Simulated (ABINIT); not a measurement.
# YSb (invented, zincblende type): electron–phonon self-energy of the band edges in ABINIT

Aim: the zero-point and thermal shift of the gap of YSb (invented, zincblende type) in non-adiabatic Allen–Heine–Cardona theory.

Method: DFT PBEsol, scalar-relativistic, plane waves, PseudoDojo norm-conserving pseudopotentials, in ABINIT 10.8.3.

## (1) Starting point

It takes space group F-43m (No. 216, cubic). The conventional cell has a = 7.667 Å, b = 7.667 Å, c = 7.667 Å, α = 90.00°, β = 90.00°, γ = 90.00°. Y has 4 Sb at 3.32 Å nearest. Nearest to Sb lie 4 Y at 3.32 Å. Farther neighbours are not listed.

## (2) Relaxing the structure

Gaps and masses hang on the geometry, which is therefore relaxed at this level first.

relax.abi

```
# relaxation
ionmov 2
optcell 2
ecutsm 0.5
dilatmx 1.08
ntime 40
tolmxf 2.0d-06
tolvrs 1.0d-14
prtwf 0
prtden 0
chksymtnons 0

# basis, mesh and filling
ecut 40.0
ngkpt 4 4 4
nshiftk 1
shiftk 0.0 0.0 0.0
istwfk *1
occopt 1
nband 13
nstep 100
diemac 9.0
prtebands 0
prtgsr 0

# cell and atoms
acell 3*1.0 Angstrom
rprim 
    -3.83361 0.0 3.83361
    0.0 3.83361 3.83361
    -3.83361 3.83361 0.0
ntypat 2
znucl 39 51
natom 2
typat 1 2
xred 
    0.0 0.0 0.0
    0.25 0.25 0.25
pp_dirpath "./pseudo"
pseudos "Y.upf, Sb.upf"
```

Started as:

```bash
$ OMP_NUM_THREADS=1 mpirun -n 4 abinit relax.abi > relax.log
```

Numbers of over 12 decimals in the logs are rounded to 6 here.

Log:

```text
- input  file    -> relax.abi
- output file    -> relax.abo
- root for input  files -> relaxi
- root for output files -> relaxo

 Symmetries : space group F-4 3 m (#216); Bravais cF (face-center cubic)
================================================================================
 Values of the parameters that define the memory need of the present run
     intxc =       0    ionmov =       2      iscf =       7    lmnmax =       6
[...]
0.04688    0.09375
           xangst      8.6407379395E-32  5.1594095935E-31 -8.7674039050E-31
[...]
xcart      1.6328628231E-31  9.7498711031E-31 -1.6567992216E-30
                      -3.2405285599E+00  3.2405285599E+00  3.2405285599E+00
             xred     -2.1563400557E-31 -4.0003183073E-32  1.9043961532E-31
                       2.5000000000E-01  2.5000000000E-01  2.5000000000E-01
            znucl       39.00000   51.00000

================================================================================
[key lines of the parts left out:]
pressure_GPa:  -5.3440E-06
Total energy (etotal) [Ha]= -1.31606395376170E+02
```

Run time: 2.3 min. Hardware: 4 MPI ranks of Arm Neoverse V1, shared host; peak memory 0.15 GiB; 9.3 min of CPU time.

Relaxation path:

```tsv
step	energy less that of the first step (eV)	largest force (eV/Å)	volume (Å³)
1	0.0000	0.0000	112.68
2	-0.1011	0.0000	110.31
3	-0.3847	0.0000	65.14
4	-0.8566	0.0000	87.13
5	-0.9110	0.0000	82.01
6	-0.9136	0.0000	80.56
7	-0.9137	0.0000	80.69
8	-0.9137	0.0000	80.68
```

```tsv
conventional cell, symmetrised	before	after	change
a (Å)	7.667	6.859	-10.5 %
b (Å)	7.667	6.859	-10.5 %
c (Å)	7.667	6.859	-10.5 %
volume (Å³/atom)	56.34	40.34	-28.4 %
```

Final coordinates:

```xyz
2
Lattice="-3.4296 0.0000 3.4296 0.0000 3.4296 3.4296 -3.4296 3.4296 0.0000" Properties=species:S:1:pos:R:3 pbc="T T T"
Y     0.0000    0.0000    0.0000
Sb   -1.7148    1.7148    1.7148
```

Numbers from this step:

- free energy: -3581.1925 eV
- volume per atom: 40.34 Å³
- pressure: -5.34e-6 GPa

The cell shrank by 28.4 % in volume.

## (3) Ground state

The ground state, with its potential written out for the Sternheimer part of the self-energy.

gs.abi

```
# ground state
tolvrs 1.0d-16
prtden 1
prtwf 1

# basis, mesh and filling
ecut 40.0
ngkpt 4 4 4
nshiftk 1
shiftk 0.0 0.0 0.0
istwfk *1
occopt 1
nband 13
nstep 100
diemac 9.0
prtebands 0
prtgsr 0

# cell and atoms
acell 3*1.0 Angstrom
rprim 
    -3.42962773 0.0 3.42962773
    0.0 3.42962773 3.42962773
    -3.42962773 3.42962773 0.0
ntypat 2
znucl 39 51
natom 2
typat 1 2
xred 
    0.0 0.0 0.0
    0.25 0.25 0.25
pp_dirpath "./pseudo"
pseudos "Y.upf, Sb.upf"

prtpot 1
```

Started as:

```bash
$ OMP_NUM_THREADS=1 mpirun -n 4 abinit gs.abi > gs.log
```

Log:

```text
- input  file    -> gs.abi
- output file    -> gs.abo
- root for input  files -> gsi
- root for output files -> gso

 Symmetries : space group F-4 3 m (#216); Bravais cF (face-center cubic)
================================================================================
 Values of the parameters that define the memory need of the present run
     intxc =       0    ionmov =       0      iscf =       7    lmnmax =       6
     lnmax =       6     mgfft =      54  mpssoang =       3    mqgrid =    3001
[...]
wtk        0.01563    0.12500    0.06250    0.09375    0.37500    0.18750
                         0.04688    0.09375
           xangst      0.0000000000E+00  0.0000000000E+00  0.0000000000E+00
[...]
xcart      0.0000000000E+00  0.0000000000E+00  0.0000000000E+00
                      -3.2405285618E+00  3.2405285618E+00  3.2405285618E+00
             xred      0.0000000000E+00  0.0000000000E+00  0.0000000000E+00
                       2.5000000000E-01  2.5000000000E-01  2.5000000000E-01
            znucl       39.00000   51.00000

================================================================================
[key lines of the parts left out:]
pressure_GPa:  -3.7321E-02
```

It took 18 s on 4 MPI ranks; peak memory 0.12 GiB; 71 s of CPU time.

This step gave:

```yaml
free_energy: -3581.1926 eV
pressure: -0.03732 GPa
```

The run ends at a pressure of -0.04 GPa.

## (4) Phonons and first-order potentials

Phonons and first-order potentials on the 4×4×4 mesh, with the field response for the long-range dipole terms.

dfpt.abi

```
ndtset 9

# common to the responses
getwfk_filepath "gso_WFK"
nqpt 1
kptopt 3
rfphon 1
rfatpol 1 2
rfdir 1 1 1
tolvrs 1.0d-08
prtpot 1
prtwf 0
prepgkk 0

# d/dk
qpt1 0.0 0.0 0.0
kptopt1 2
rfphon1 0
rfelfd1 2
iscf1 -3
tolvrs1 0.0
tolwfr1 1.0d-18
prtwf1 1
prtpot1 0

# zone centre: displacements and field
qpt2 0.0 0.0 0.0
kptopt2 2
rfelfd2 3
getddk2 1

# the other wavevectors
qpt3 0.25 0.0 0.0
qpt4 0.5 0.0 0.0
qpt5 0.25 0.25 0.0
qpt6 0.5 0.25 0.0
qpt7 -0.25 0.25 0.0
qpt8 0.5 0.5 0.0
qpt9 -0.25 0.5 0.25
getwfq_filepath3 "gso_WFK"
getwfq_filepath4 "gso_WFK"
getwfq_filepath5 "gso_WFK"
getwfq_filepath6 "gso_WFK"
getwfq_filepath7 "gso_WFK"
getwfq_filepath8 "gso_WFK"
getwfq_filepath9 "gso_WFK"

# basis, mesh and filling
ecut 40.0
ngkpt 4 4 4
nshiftk 1
shiftk 0.0 0.0 0.0
istwfk *1
occopt 1
nband 13
nstep 100
diemac 9.0
prtebands 0
prtgsr 0

# cell and atoms
acell 3*1.0 Angstrom
rprim 
    -3.42962773 0.0 3.42962773
    0.0 3.42962773 3.42962773
    -3.42962773 3.42962773 0.0
ntypat 2
znucl 39 51
natom 2
typat 1 2
xred 
    0.0 0.0 0.0
    0.25 0.25 0.25
pp_dirpath "./pseudo"
pseudos "Y.upf, Sb.upf"
```

Started as:

```bash
$ OMP_NUM_THREADS=1 mpirun -n 4 abinit dfpt.abi > dfpt.log
```

Log:

```text
- input  file    -> dfpt.abi
- output file    -> dfpt.abo
- root for input  files -> dfpti
- root for output files -> dfpto

 DATASET    1 : space group F-4 3 m (#216); Bravais cF (face-center cubic)
================================================================================
 Values of the parameters that define the memory need for DATASET  1 (RF).
     intxc =       0      iscf =      -3    lmnmax =       6     lnmax =       6
     mgfft =      54  mpssoang =       3    mqgrid =    3001     natom =       2
[...]
[...]
                       outvars : Printing only first  50 k-points.
           xangst      0.0000000000E+00  0.0000000000E+00  0.0000000000E+00
[...]
xcart      0.0000000000E+00  0.0000000000E+00  0.0000000000E+00
                      -3.2405285618E+00  3.2405285618E+00  3.2405285618E+00
             xred      0.0000000000E+00  0.0000000000E+00  0.0000000000E+00
                       2.5000000000E-01  2.5000000000E-01  2.5000000000E-01
            znucl       39.00000   51.00000

================================================================================
```

Wall time 39 min (4 MPI ranks); peak memory 0.23 GiB.

ε∞:

```
7.96 0.00 0.00
0.00 7.96 0.00
0.00 0.00 7.96
```

The ε∞ is isotropic, 7.96.

## (5) Bands for the sum

The sum over wavevectors needs wavefunctions at k + q, with a few empty bands.

nscf4_23.abi

```
# bands on the mesh of the sum
iscf -2
getden_filepath "gso_DEN"
tolwfr 1.0d-16
nbdbuf 4
prtwf 1

# basis, mesh and filling
ecut 40.0
ngkpt 4 4 4
nshiftk 1
shiftk 0.0 0.0 0.0
istwfk *1
occopt 1
nband 27
nstep 100
diemac 9.0
prtebands 0
prtgsr 0

# cell and atoms
acell 3*1.0 Angstrom
rprim 
    -3.42962773 0.0 3.42962773
    0.0 3.42962773 3.42962773
    -3.42962773 3.42962773 0.0
ntypat 2
znucl 39 51
natom 2
typat 1 2
xred 
    0.0 0.0 0.0
    0.25 0.25 0.25
pp_dirpath "./pseudo"
pseudos "Y.upf, Sb.upf"
```

Started as:

```bash
$ OMP_NUM_THREADS=1 mpirun -n 4 abinit nscf4_23.abi > nscf4_23.log
```

Log:

```text
- input  file    -> nscf4_23.abi
- output file    -> nscf4_23.abo
- root for input  files -> nscf4_23i
- root for output files -> nscf4_23o

 Symmetries : space group F-4 3 m (#216); Bravais cF (face-center cubic)
================================================================================
 Values of the parameters that define the memory need of the present run
     intxc =       0    ionmov =       0      iscf =      -2    lmnmax =       6
     lnmax =       6     mgfft =      54  mpssoang =       3    mqgrid =    3001
[...]
typat      1  2
              wtk        0.01563    0.12500    0.06250    0.09375    0.37500    0.18750
                         0.04688    0.09375
           xangst      0.0000000000E+00  0.0000000000E+00  0.0000000000E+00
[...]
xcart      0.0000000000E+00  0.0000000000E+00  0.0000000000E+00
                      -3.2405285618E+00  3.2405285618E+00  3.2405285618E+00
             xred      0.0000000000E+00  0.0000000000E+00  0.0000000000E+00
                       2.5000000000E-01  2.5000000000E-01  2.5000000000E-01
            znucl       39.00000   51.00000

================================================================================
```

The job ended after 14 s (4 MPI ranks; peak memory 0.09 GiB).

This step gave:

- gap on the mesh of this run: 1.363 eV

## (6) Self-energy, k-mesh 4×4×4, fine mesh 4×4×4

The Fan–Migdal and Debye–Waller terms at the band edges. High empty bands enter by the Sternheimer equation, and the divergence of polar coupling at the zone centre is integrated analytically.

eph_q4.abi

```
# electron-phonon self-energy
optdriver 7
eph_task 4
getddb_filepath "merged_DDB"
getdvdb_filepath "merged_DVDB"
getwfk_filepath "nscf4_23o_WFK"
getpot_filepath "gso_POT"
ddb_ngqpt 4 4 4
eph_ngqpt_fine 4 4 4
eph_stern 1
eph_intmeth 1
zcut 0.01 eV
tmesh 0.0 100.0 9
gw_qprange 0
symsigma 1
eph_frohl_ntheta 12
nfreqsp 241
freqspmax 2.4 eV
prtphdos 0
mixprec 1
boxcutmin 1.1
tolwfr 1.0d-14

# basis, mesh and filling
ecut 40.0
ngkpt 4 4 4
nshiftk 1
shiftk 0.0 0.0 0.0
istwfk *1
occopt 1
nband 23
nstep 100
diemac 9.0
prtebands 0
prtgsr 0

# cell and atoms
acell 3*1.0 Angstrom
rprim 
    -3.42962773 0.0 3.42962773
    0.0 3.42962773 3.42962773
    -3.42962773 3.42962773 0.0
ntypat 2
znucl 39 51
natom 2
typat 1 2
xred 
    0.0 0.0 0.0
    0.25 0.25 0.25
pp_dirpath "./pseudo"
pseudos "Y.upf, Sb.upf"
```

mrgddb.in

```
merged_DDB
merged
8
dfpto_DS2_DDB
dfpto_DS3_DDB
dfpto_DS4_DDB
dfpto_DS5_DDB
dfpto_DS6_DDB
dfpto_DS7_DDB
dfpto_DS8_DDB
dfpto_DS9_DDB
```

mrgdv.in

```
merged_DVDB
merged
28
dfpto_DS2_POT1
dfpto_DS2_POT4
dfpto_DS3_POT1
dfpto_DS3_POT2
dfpto_DS3_POT4
dfpto_DS3_POT5
dfpto_DS4_POT1
dfpto_DS4_POT2
dfpto_DS4_POT4
dfpto_DS4_POT5
dfpto_DS5_POT1
dfpto_DS5_POT4
dfpto_DS6_POT1
dfpto_DS6_POT2
dfpto_DS6_POT3
dfpto_DS6_POT4
dfpto_DS6_POT5
dfpto_DS6_POT6
dfpto_DS7_POT1
dfpto_DS7_POT3
dfpto_DS7_POT4
dfpto_DS7_POT6
dfpto_DS8_POT1
dfpto_DS8_POT4
dfpto_DS9_POT1
dfpto_DS9_POT2
dfpto_DS9_POT4
dfpto_DS9_POT5
```

Started as:

```bash
$ OMP_NUM_THREADS=1 mpirun -n 4 abinit eph_q4.abi > eph_q4.log
```

Log:

```text
- input  file    -> eph_q4.abi
- output file    -> eph_q4.abo
- root for input  files -> eph_q4i
- root for output files -> eph_q4o

 Symmetries : space group F-4 3 m (#216); Bravais cF (face-center cubic)
================================================================================
 Values of the parameters that define the memory need of the present run
     intxc =       0    ionmov =       0      iscf =       7    lmnmax =       6
     lnmax =       6     mgfft =      30  mpssoang =       3    mqgrid =    3001
[...]
tolwfr      1.00000000E-14
            tmesh      0.00000000E+00  1.00000000E+02  9.00000000E+00
            typat      1  2
           xangst      0.0000000000E+00  0.0000000000E+00  0.0000000000E+00
[...]
xcart      0.0000000000E+00  0.0000000000E+00  0.0000000000E+00
                      -3.2405285618E+00  3.2405285618E+00  3.2405285618E+00
             xred      0.0000000000E+00  0.0000000000E+00  0.0000000000E+00
                       2.5000000000E-01  2.5000000000E-01  2.5000000000E-01
             zcut      3.67493222E-04 Hartree
            znucl       39.00000   51.00000

================================================================================
```

The job ended after 6.5 s (4 MPI ranks; peak memory 0.11 GiB; 26 s of CPU time).

Bands 1 to 13 are filled; E_QP and Z are left blank where the level sits near a pole and the linearised equation fails. Self energy, by row:

```tsv
T (K)	k1	k2	k3	band	E_KS (eV)	E_QP (eV)	E_QP - E_KS (eV)	Re Sigma(E_KS) (eV)	Im Sigma(E_KS) (eV)	Z	Fan-Migdal (eV)	Debye-Waller (eV)
0	0.5	0.5	0	12	3.361	-	-	0.058	-0.009	-	-0.097	0.155
0	0.5	0.5	0	13	3.361	-	-	0.058	-0.009	-	-0.097	0.155
0	0.5	0.5	0	14	4.725	4.684	-0.04	-0.046	-0.002	0.872	-0.315	0.269
300	0.5	0.5	0	12	3.361	-	-	0.208	-0.104	-	-2.058	2.266
300	0.5	0.5	0	13	3.361	-	-	0.208	-0.104	-	-2.058	2.266
300	0.5	0.5	0	14	4.725	4.702	-0.023	-0.036	-0.008	0.632	-4.01	3.974
600	0.5	0.5	0	12	3.361	-	-	0.375	-0.208	-	-4.145	4.521
600	0.5	0.5	0	13	3.361	-	-	0.375	-0.208	-	-4.145	4.521
600	0.5	0.5	0	14	4.725	-	-	-0.032	-0.015	-	-7.961	7.93
```

Non-adiabatic Allen-Heine-Cardona theory, fixed cell. The shift of the fundamental gap, on the mass shell by temperature:

```tsv
temperature (K)	shift of the fundamental gap, on the mass shell (meV)
0	-104
100	-139
200	-191
300	-244
400	-298
500	-352
600	-407
700	-461
800	-516
```

## (7) Self-energy, k-mesh 8×8×8, fine mesh 8×8×8

A denser mesh for the sum, with the potentials interpolated from the coarse one.

eph_q8.abi, as its differences from eph_q4.abi of step 6:

```diff
@@ -5,6 +5,6 @@
 getdvdb_filepath "merged_DVDB"
-getwfk_filepath "nscf4_23o_WFK"
+getwfk_filepath "nscf8_23o_WFK"
 getpot_filepath "gso_POT"
 ddb_ngqpt 4 4 4
-eph_ngqpt_fine 4 4 4
+eph_ngqpt_fine 8 8 8
 eph_stern 1
@@ -25,3 +25,3 @@
 ecut 40.0
-ngkpt 4 4 4
+ngkpt 8 8 8
 nshiftk 1
```

Started as:

```bash
$ OMP_NUM_THREADS=1 mpirun -n 4 abinit eph_q8.abi > eph_q8.log
```

Log:

```text
- input  file    -> eph_q8.abi
- output file    -> eph_q8.abo
- root for input  files -> eph_q8i
- root for output files -> eph_q8o

 Symmetries : space group F-4 3 m (#216); Bravais cF (face-center cubic)
================================================================================
 Values of the parameters that define the memory need of the present run
     intxc =       0    ionmov =       0      iscf =       7    lmnmax =       6
     lnmax =       6     mgfft =      30  mpssoang =       3    mqgrid =    3001
[...]
tolwfr      1.00000000E-14
            tmesh      0.00000000E+00  1.00000000E+02  9.00000000E+00
            typat      1  2
           xangst      0.0000000000E+00  0.0000000000E+00  0.0000000000E+00
[...]
xcart      0.0000000000E+00  0.0000000000E+00  0.0000000000E+00
                      -3.2405285618E+00  3.2405285618E+00  3.2405285618E+00
             xred      0.0000000000E+00  0.0000000000E+00  0.0000000000E+00
                       2.5000000000E-01  2.5000000000E-01  2.5000000000E-01
             zcut      3.67493222E-04 Hartree
            znucl       39.00000   51.00000

================================================================================
```

It took 21 s on 4 MPI ranks; peak memory 0.18 GiB; 84 s of CPU time.

Bands 1 to 13 are filled; E_QP and Z are left blank where the level sits near a pole and the linearised equation fails. Self energy, by row:

```tsv
T (K)	k1	k2	k3	band	E_KS (eV)	E_QP (eV)	E_QP - E_KS (eV)	Re Sigma(E_KS) (eV)	Im Sigma(E_KS) (eV)	Z	Fan-Migdal (eV)	Debye-Waller (eV)
0	0.5	0.5	0	12	3.361	3.401	0.04	0.044	-0.003	0.905	-0.104	0.148
0	0.5	0.5	0	13	3.361	3.401	0.04	0.044	-0.003	0.905	-0.104	0.148
0	0.5	0.5	0	14	4.725	4.696	-0.029	-0.032	-0.001	0.904	-0.288	0.256
300	0.5	0.5	0	12	3.361	3.494	0.132	0.232	-0.029	0.571	-1.845	2.077
300	0.5	0.5	0	13	3.361	3.494	0.132	0.232	-0.029	0.571	-1.845	2.077
300	0.5	0.5	0	14	4.725	4.693	-0.032	-0.051	-0.007	0.625	-3.692	3.641
600	0.5	0.5	0	12	3.361	-	-	0.445	-0.058	-	-3.697	4.142
600	0.5	0.5	0	13	3.361	-	-	0.445	-0.058	-	-3.697	4.142
600	0.5	0.5	0	14	4.725	-	-	-0.084	-0.014	-	-7.347	7.263
```

Non-adiabatic Allen-Heine-Cardona theory, fixed cell. The shift of the fundamental gap, on the mass shell by temperature:

```tsv
temperature (K)	shift of the fundamental gap, on the mass shell (meV)
0	-76
100	-127
200	-202
300	-283
400	-364
500	-446
600	-529
700	-611
800	-693
```

On the mass shell the zero-point shift moves by +28 meV from the mesh before.

## (8) Self-energy, k-mesh 16×16×16, fine mesh 16×16×16

A denser mesh for the sum, with the potentials interpolated from the coarse one.

eph_q16.abi, as its differences from eph_q8.abi of step 7:

```diff
@@ -5,6 +5,6 @@
 getdvdb_filepath "merged_DVDB"
-getwfk_filepath "nscf8_23o_WFK"
+getwfk_filepath "nscf16_23o_WFK"
 getpot_filepath "gso_POT"
 ddb_ngqpt 4 4 4
-eph_ngqpt_fine 8 8 8
+eph_ngqpt_fine 16 16 16
 eph_stern 1
@@ -25,3 +25,3 @@
 ecut 40.0
-ngkpt 8 8 8
+ngkpt 16 16 16
 nshiftk 1
```

Started as:

```bash
$ OMP_NUM_THREADS=1 mpirun -n 4 abinit eph_q16.abi > eph_q16.log
```

Log:

```text
- input  file    -> eph_q16.abi
- output file    -> eph_q16.abo
- root for input  files -> eph_q16i
- root for output files -> eph_q16o

 Symmetries : space group F-4 3 m (#216); Bravais cF (face-center cubic)
================================================================================
 Values of the parameters that define the memory need of the present run
     intxc =       0    ionmov =       0      iscf =       7    lmnmax =       6
     lnmax =       6     mgfft =      30  mpssoang =       3    mqgrid =    3001
[...]
tolwfr      1.00000000E-14
            tmesh      0.00000000E+00  1.00000000E+02  9.00000000E+00
            typat      1  2
           xangst      0.0000000000E+00  0.0000000000E+00  0.0000000000E+00
[...]
xcart      0.0000000000E+00  0.0000000000E+00  0.0000000000E+00
                      -3.2405285618E+00  3.2405285618E+00  3.2405285618E+00
             xred      0.0000000000E+00  0.0000000000E+00  0.0000000000E+00
                       2.5000000000E-01  2.5000000000E-01  2.5000000000E-01
             zcut      3.67493222E-04 Hartree
            znucl       39.00000   51.00000

================================================================================
```

Elapsed: 93 s, on 4 MPI ranks; peak memory 0.45 GiB; 6.2 min of CPU time.

Bands 1 to 13 are filled; E_QP and Z are left blank where the level sits near a pole and the linearised equation fails. Self energy, by row:

```tsv
T (K)	k1	k2	k3	band	E_KS (eV)	E_QP (eV)	E_QP - E_KS (eV)	Re Sigma(E_KS) (eV)	Im Sigma(E_KS) (eV)	Z	Fan-Migdal (eV)	Debye-Waller (eV)
0	0.5	0.5	0	12	3.361	3.393	0.032	0.041	-0.003	0.776	-0.118	0.159
0	0.5	0.5	0	13	3.361	3.393	0.032	0.041	-0.003	0.776	-0.118	0.159
0	0.5	0.5	0	14	4.725	4.701	-0.024	-0.03	-0.003	0.797	-0.305	0.276
300	0.5	0.5	0	12	3.361	-	-	0.338	-0.05	-	-3.184	3.522
300	0.5	0.5	0	13	3.361	-	-	0.338	-0.05	-	-3.184	3.522
300	0.5	0.5	0	14	4.725	4.677	-0.047	-0.085	-0.035	0.56	-6.239	6.155
600	0.5	0.5	0	12	3.361	-	-	0.662	-0.105	-	-6.371	7.033
600	0.5	0.5	0	13	3.361	-	-	0.662	-0.105	-	-6.371	7.033
600	0.5	0.5	0	14	4.725	-	-	-0.152	-0.08	-	-12.44	12.29
```

Non-adiabatic Allen-Heine-Cardona theory, fixed cell. Table of shift of the fundamental gap, on the mass shell by temperature:

```tsv
temperature (K)	shift of the fundamental gap, on the mass shell (meV)
0	-71
100	-168
200	-294
300	-423
400	-553
500	-683
600	-814
700	-944
800	-1076
```

On the mass shell the zero-point shift moves by +5 meV from the mesh before.

(Continued in part 2 of 2.)

[Launcher and loader lines and one remark on files are left out of these logs.]

[Logs are printed without paths, hosts, clocks, repeated set-up lines and the standing remarks that a program may print on its own settings, such as how far it seeks lower states.]

[Hosts, paths, dates, database ids (printed as entryN), source tags and the programs' standing remarks are cut or masked in the printed files.]
